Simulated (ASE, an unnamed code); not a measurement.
## Molecular dynamics of MgF2(100) slab (72 atoms)

Aim: follow MgF2(100) slab (72 atoms) for a short time with forces from DFT, then look at structure and electrons in the last frame.

Calculated with the unnamed code; Kohn-Sham DFT, LDA, PAW (set soft_2), plane waves.

## (1) The structure

The cell holds 72 atoms: 24 Mg and 48 F. Cell: a = 9.156 Å, b = 9.242 Å, c = 18.752 Å, α = 90.0°, β = 90.0°, γ = 90.0°. It derives from MgF2 (rutile). Rutile MgF2 (cell 4.621, 4.621, 3.052, 90, 90, 90), (100) slab of 2 repeat layers, 3 x 2 surface cells, 10 Å of vacuum; atoms within 2.77 Å of the bottom held; every coordinate displaced by a Gaussian of 0.07 Å. Vacuum lies along c.

What the set-up can't give: Only the Γ point is sampled, in a cell whose shortest periodic width is 9 Å.

## (2) Single point at the start

The forces at the start show how far the geometry lies from a minimum of this functional.

The input, input.yaml:

```yaml
crystal:
  lattice:
    - [9.156, 0.0, 0.0]
    - [0.0, 9.242, 0.0]
    - [0.0, 0.0, 18.75217]
  atoms:
    - { symbol: Mg, position: [0.00838, 0.49837, 0.31221] }
    - { symbol: Mg, position: [0.16977, 0.2557, 0.43635] }
    - { symbol: F, position: [0.00612, 0.34844, 0.38659] }
    - { symbol: F, position: [0.00577, 0.15218, 0.47898] }
    [... 62 atom lines left out ...]
    - { symbol: Mg, position: [0.67087, 0.98479, 0.5643] }
    - { symbol: Mg, position: [0.84649, 0.75727, 0.6877] }
    - { symbol: F, position: [0.68414, 0.85812, 0.64417] }
    - { symbol: F, position: [0.67169, 0.65176, 0.72601] }
    - { symbol: F, position: [0.82587, 0.59418, 0.60776] }
    - { symbol: F, position: [0.83634, 0.89737, 0.51562] }
kpoints:
  mp_grid: { grid: [1, 1, 1] }
hamiltonian:
  xc: lda
scf:
  occupations: { method: fixed }
output:
  forces: true
```

The run is started by

```sh
$ dft run input.yaml --threads 4 --pin off --max-ram 8192MiB --backend cpu --events-out ev --progress --plain --runs-dir out
```

Elapsed: 14 s, on 4 threads of Arm Neoverse V1, shared host; peak memory 1.6 GiB; 48 s of CPU time.

The run gave:

* free energy: -83846.6084 eV
* free energy per atom: -1164.5362 eV/atom
* SCF cycles: 9
* r.m.s. force component: 0.9749 eV/Å
* longest force: 5.325 eV/Å
* Fermi energy: -2.36 eV

The r.m.s. force component of 0.97 eV/Å sets the starting point.

Neighbours are counted within 2.58 Å (F-Mg).

Length of the force by element and coordination:

```tsv
element	coordination	atoms	mean length of the force (eV/Å)	spread	least	most
F	all	48	1.24	0.649	0.378	3.57
F	2	12	1.47	0.503	0.786	2.32
F	3	36	1.16	0.674	0.378	3.57
Mg	all	24	1.91	0.993	0.409	5.33
Mg	5	12	2.30	1.08	0.811	5.33
Mg	6	12	1.52	0.710	0.409	3.27
```

## (3) Dynamics at 600 K

Without a thermostat the total energy must stay constant, which tests forces and time step. The time step is 1.0 fs.

input.yaml, the sections that differ from step 2:

```yaml
md:
  timestep: 1.0
  n_steps: 276
  ensemble: nve
  temperature: 600
  initial_velocities: maxwell_boltzmann
  seed: 5163
  constraints:
    - { sites: [0, 2, 4, 5, 12, 14, 16, 17, 24, 26, 28, 29, 36, 38, 40, 41, 48, 50, 52, 53, 60, 62, 64, 65], fix: xyz }
# crystal, kpoints, hamiltonian, scf, output: as in step 2
```

Run time: 27 min. Hardware: 4 threads; peak memory 1.8 GiB.

The program notes that it switched symmetry off.

Rows from the run:

```tsv
time (fs)	T (K)	potential (meV/atom)	conserved (meV/atom)
0.0	600	0.0	0.00
18.0	763	-14.1	-0.03
37.0	575	2.1	-0.01
55.0	624	-2.1	-0.02
74.0	641	-3.5	-0.01
92.0	668	-5.9	-0.02
110.0	664	-5.5	-0.03
129.0	596	0.4	-0.01
147.0	705	-9.1	-0.03
166.0	666	-5.7	-0.02
184.0	691	-7.9	-0.02
202.0	554	3.9	0.00
221.0	627	-2.3	-0.01
239.0	760	-13.8	-0.03
258.0	642	-3.7	-0.02
276.0	616	-1.4	-0.01
```

Mean square displacement from the first frame to the last: Mg 0.033 Å², F 0.047 Å².

The mean square displacement by time lag:

```tsv
time lag (fs)	F (Å²)	Mg (Å²)
1.0	5.2e-5	5.1e-5
6.0	0.00185	0.00181
12.0	0.00711	0.00694
18.0	0.0150	0.0145
23.0	0.0228	0.0216
29.0	0.0325	0.0302
35.0	0.0418	0.0376
40.0	0.0485	0.0425
46.0	0.0550	0.0466
52.0	0.0597	0.0490
58.0	0.0627	0.0501
63.0	0.0641	0.0504
69.0	0.0650	0.0505
75.0	0.0653	0.0504
80.0	0.0656	0.0503
86.0	0.0661	0.0500
92.0	0.0669	0.0494
98.0	0.0678	0.0484
103.0	0.0685	0.0473
109.0	0.0694	0.0459
115.0	0.0701	0.0445
120.0	0.0706	0.0436
126.0	0.0708	0.0429
132.0	0.0708	0.0427
138.0	0.0704	0.0431
```

Over the second half of 276 fs the temperature averages 656 K with swings of 54 K r.m.s. The conserved energy stays within 0.04 meV/atom. From first frame to last F has the largest mean square displacement, 0.047 Å² at the end; the farthest move is 0.73 Å. The run spans 0.28 ps, too short for its means to be equilibrium values.

## (4) Structure statistics late in the run

The g(r) is a mean over the second half; what follows it is taken at the last frame.

Bonds before and after, by the cutoffs listed below:

```tsv
pair	bonds before	bonds after	mean before (Å)	mean after (Å)	spread before (Å)	spread after (Å)
F-Mg	132	132	1.992	1.990	0.102	0.116
```

Mean of 14 frames; normalised to the volume that the atoms fill. g(r), total and by pair (bins of 0.2 Å):

```tsv
r (Å)	total	F-F	F-Mg	Mg-Mg
1.70	0.23	0.00	0.52	0.00
1.90	2.85	0.00	6.40	0.00
2.10	1.63	0.00	3.67	0.00
2.30	0.29	0.25	0.40	0.00
2.50	0.50	1.09	0.04	0.00
2.70	1.19	2.68	0.00	0.00
2.90	1.55	3.20	0.01	1.14
3.10	0.97	1.61	0.08	1.97
3.30	0.58	0.67	0.45	0.70
3.50	1.27	0.34	1.58	3.72
3.70	1.00	0.18	1.37	2.81
3.90	0.74	0.70	0.87	0.35
4.10	0.84	0.45	1.44	0.03
4.30	0.54	0.35	0.83	0.10
4.50	1.07	0.97	1.19	1.02
4.70	1.49	1.16	1.97	0.97
4.90	0.97	1.39	0.77	0.11
5.10	0.80	1.64	0.16	0.04
5.30	0.69	0.93	0.46	0.64
5.50	1.13	0.96	0.85	2.90
5.70	1.01	0.79	0.91	2.25
5.90	0.80	0.50	1.22	0.39
6.10	0.58	0.38	0.79	0.56
6.30	0.39	0.38	0.42	0.33
6.50	0.65	0.93	0.43	0.41
6.70	0.70	0.85	0.68	0.16
6.90	0.87	0.64	1.30	0.10
7.10	1.06	1.09	1.15	0.66
```

Bonds by pair of elements; cutoffs follow the first minimum of g(r), held within bounds set by covalent radii, and pairs that aren't listed don't count as bonded:

```tsv
pair A-B	cutoff (Å)	bonds	mean length (Å)	spread (Å)	shortest (Å)	B about A	A about B
F-Mg	2.63	132	1.99	0.116	1.73	2.75	5.5
```

How many atoms have how many bonded neighbours:

```tsv
element	mean	2	3	5	6
F	2.75	12	36	0	0
Mg	5.5	0	0	12	12
```

Bond angles, per cent of each kind in bins of 5°:

```tsv
angle (°)	F-Mg-F	Mg-F-Mg
65–70	0.3	0.0
70–75	3.3	0.0
75–80	7.0	0.0
80–85	12.0	0.0
85–90	15.0	0.0
90–95	15.7	5.8
95–100	13.3	14.2
100–105	8.3	12.5
105–110	3.7	5.8
110–115	1.3	2.5
115–120	0.0	4.2
120–125	0.0	10.8
125–130	0.0	17.5
130–135	0.0	20.0
135–140	0.0	4.2
140–145	0.0	0.8
145–150	0.3	1.7
150–155	0.0	0.0
155–160	1.7	0.0
160–165	2.3	0.0
165–170	3.7	0.0
170–175	6.0	0.0
175–180	6.0	0.0
```

Bond angles (no mean is given where the spread exceeds 20°):

```tsv
angle	count	mean (°)	spread (°)
F-Mg-F	300	-	-
Mg-F-Mg	120	118	14.9
```

Bond length by coordination (bonds to H left out):

```tsv
element	coordination	atoms	mean bond length (Å)
F	2	12	1.96
F	3	36	2.00
Mg	5	12	1.99
Mg	6	12	1.99
```

First main peaks of g(r), for some of the pairs, lie near 2.86 Å (F-F) and 1.97 Å (F-Mg). With the cutoffs above, 75 % of F atoms have 3 and 50 % of Mg atoms have 5 and as many 6 bonded neighbours. Bonds at F atoms with 2 neighbours average 1.96 Å, against 2.00 Å at those with 3.

## (5) Single point at the last frame

The last frame is solved again with fuller output, to read the electronic structure of a thermally displaced geometry.

The input, input.yaml:

```yaml
crystal:
  lattice:
    - [9.156, 0.0, 0.0]
    - [0.0, 9.242, 0.0]
    - [0.0, 0.0, 18.75217]
  atoms:
    - { symbol: Mg, position: [0.00838, 0.49837, 0.31221] }
    - { symbol: Mg, position: [0.16425, 0.26734, 0.43315] }
    - { symbol: F, position: [0.00612, 0.34844, 0.38659] }
    - { symbol: F, position: [0.99317, 0.17782, 0.48172] }
    [... 62 atom lines left out ...]
    - { symbol: Mg, position: [0.64764, 0.01655, 0.57375] }
    - { symbol: Mg, position: [0.8362, 0.7411, 0.68284] }
    - { symbol: F, position: [0.65715, 0.88116, 0.65276] }
    - { symbol: F, position: [0.66156, 0.67722, 0.73103] }
    - { symbol: F, position: [0.83174, 0.59912, 0.61239] }
    - { symbol: F, position: [0.81321, 0.90113, 0.51693] }
kpoints:
  mp_grid: { grid: [1, 1, 1] }
hamiltonian:
  xc: lda
scf:
  occupations: { method: fixed }
output:
  forces: true
  populations: intrinsic
  dos:
    method: { smearing: { sigma: 0.15 } }
    de: 0.1
    projected: { site_lists: { F: [F], Mg: [Mg] } }
  eigenvalues: true
  write_density: true
  write_potential: true
  volumetric_format: npy
  elf: true
```

Elapsed: 21 s, on 4 threads; peak memory 1.7 GiB; 78 s of CPU time.

The program notes that the exchange-correlation potential is rough where the density is thin.

Numbers from this run:

```yaml
free_energy: -83846.7092 eV
free_energy_per_atom: -1164.5376 eV/atom
scf_cycles: 8
r_m_s_force_component: 0.8822 eV/Å
longest_force: 5.054 eV/Å
fermi_energy: -2.529 eV
spacing_of_highest_filled_and_lowest_empty_level: 4.946 eV
```

Neighbours are counted within 2.63 Å (F-Mg), the cutoffs taken from the dynamics.

Length of the force by element and coordination:

```tsv
element	coordination	atoms	mean length of the force (eV/Å)	spread	least	most
F	all	48	1.17	0.599	0.240	3.40
F	2	12	1.37	0.463	0.524	2.30
F	3	36	1.10	0.623	0.240	3.40
Mg	all	24	1.67	0.877	0.412	5.05
Mg	5	12	1.95	1.04	0.833	5.05
Mg	6	12	1.39	0.543	0.412	2.23
```

Intrinsic-atomic-orbital charges by element and coordination:

```tsv
element	coordination	atoms	mean charge (e)	spread	least	most
F	all	48	-0.827	0.0105	-0.851	-0.817
F	2	12	-0.845	0.004	-0.851	-0.840
F	3	36	-0.822	0.0024	-0.827	-0.817
Mg	all	24	1.65	0.0167	1.63	1.68
Mg	5	12	1.67	0.004	1.67	1.68
Mg	6	12	1.64	0.0025	1.63	1.64
```

States in the cell by windows of 1 eV, zero at the Fermi level; the larger projections on atomic orbitals stand beside the total:

```tsv
from (eV)	to (eV)	total	F p
-10	-7	0.0	0.0
-7	-6	0.1	0.1
-6	-5	15.6	14.5
-5	-4	47.5	45.0
-4	-3	62.7	60.9
-3	-2	78.7	77.4
-2	-1	62.7	61.9
-1	0	19.8	19.6
0	1	0.8	0.7
1	4	0.0	0.0
4	5	1.6	0.0
```

With fixed occupations the program's Fermi level is the highest filled level; weight inside the gap is the broadening of levels at its edges.

Between -26 and -10 eV lie 96 more states.

The stored curve holds about 384 of the 576 electrons; the rest, give or take the few that broadening carries across the Fermi level, lie in deeper levels below its range.

The levels nearest the highest filled one (over half full), pooled over k-points and spins:

```tsv
level less the highest filled one (eV)	occupation
-0.769	2
-0.681	2
-0.635	2
-0.512	2
-0.295	2
0	2
4.95	0
5.40	0
6.53	0
6.56	0
6.95	0
7.07	0
```

Planar average of the electrostatic potential energy along the normal, with the Fermi level as zero, after a running mean with a triangular window 4 Å wide at its base:

```tsv
height (Å)	potential energy (eV)
0.0	8.46
0.6	8.47
1.0	8.47
1.6	8.48
2.2	8.48
2.6	8.42
3.2	7.99
3.7	7.25
4.2	5.57
4.8	3.28
5.3	1.60
5.9	-0.19
6.4	-1.19
6.9	-1.49
7.5	-1.49
7.9	-1.34
8.5	-1.01
9.1	-0.79
9.5	-0.79
10.1	-0.92
10.7	-1.25
11.1	-1.42
11.7	-1.50
12.2	-1.36
12.7	-0.53
13.3	1.16
13.8	2.84
14.4	5.22
14.9	7.02
15.4	7.82
16.0	8.31
16.4	8.40
17.0	8.42
17.6	8.44
18.0	8.44
18.6	8.45
```

Mean intrinsic-atomic-orbital charges: F -0.83, Mg +1.65 e. The potential slopes across the vacuum by 0.018 eV/Å: the slab bears a dipole, and with periodic images along the normal there is no flat vacuum level to read.

## (6) Summary of results

```json
{"mean temperature, second half": "655.8 K", "temperature swing, second half": "53.96 K", "slope of the conserved energy against time, by least squares": "-0.0042 meV/atom/ps", "free energy per atom": "-1164.5376 eV/atom", "r.m.s. force component": "0.8822 eV/Å", "gap (highest filled to lowest empty level)": "4.946 eV", "wall time of the 3 DFT runs": "28 min"}
```

Over the second half of 276 fs the temperature averages 656 K with swings of 54 K r.m.s. The conserved energy stays within 0.04 meV/atom. The run spans 0.28 ps, too short for its means to be equilibrium values. With the cutoffs above, 75 % of F atoms have 3 and 50 % of Mg atoms have 5 and as many 6 bonded neighbours. The highest filled and lowest empty levels differ by 4.95 eV at Γ alone; the mesh holds the band edges only if they fold onto it, so the gap at this level can be narrower or closed, and states at the surface or the caps may set it.

**Limits.** The slab bears a dipole and has periodic images along its normal, so a spurious field crosses the vacuum.

[Logs are printed without paths, hosts, clocks, repeated set-up lines and the standing remarks that a program may print on its own settings, such as how far it seeks lower states.]

[Hosts, paths, dates, database ids (printed as entryN), source tags and the programs' standing remarks are cut or masked in the printed files.]
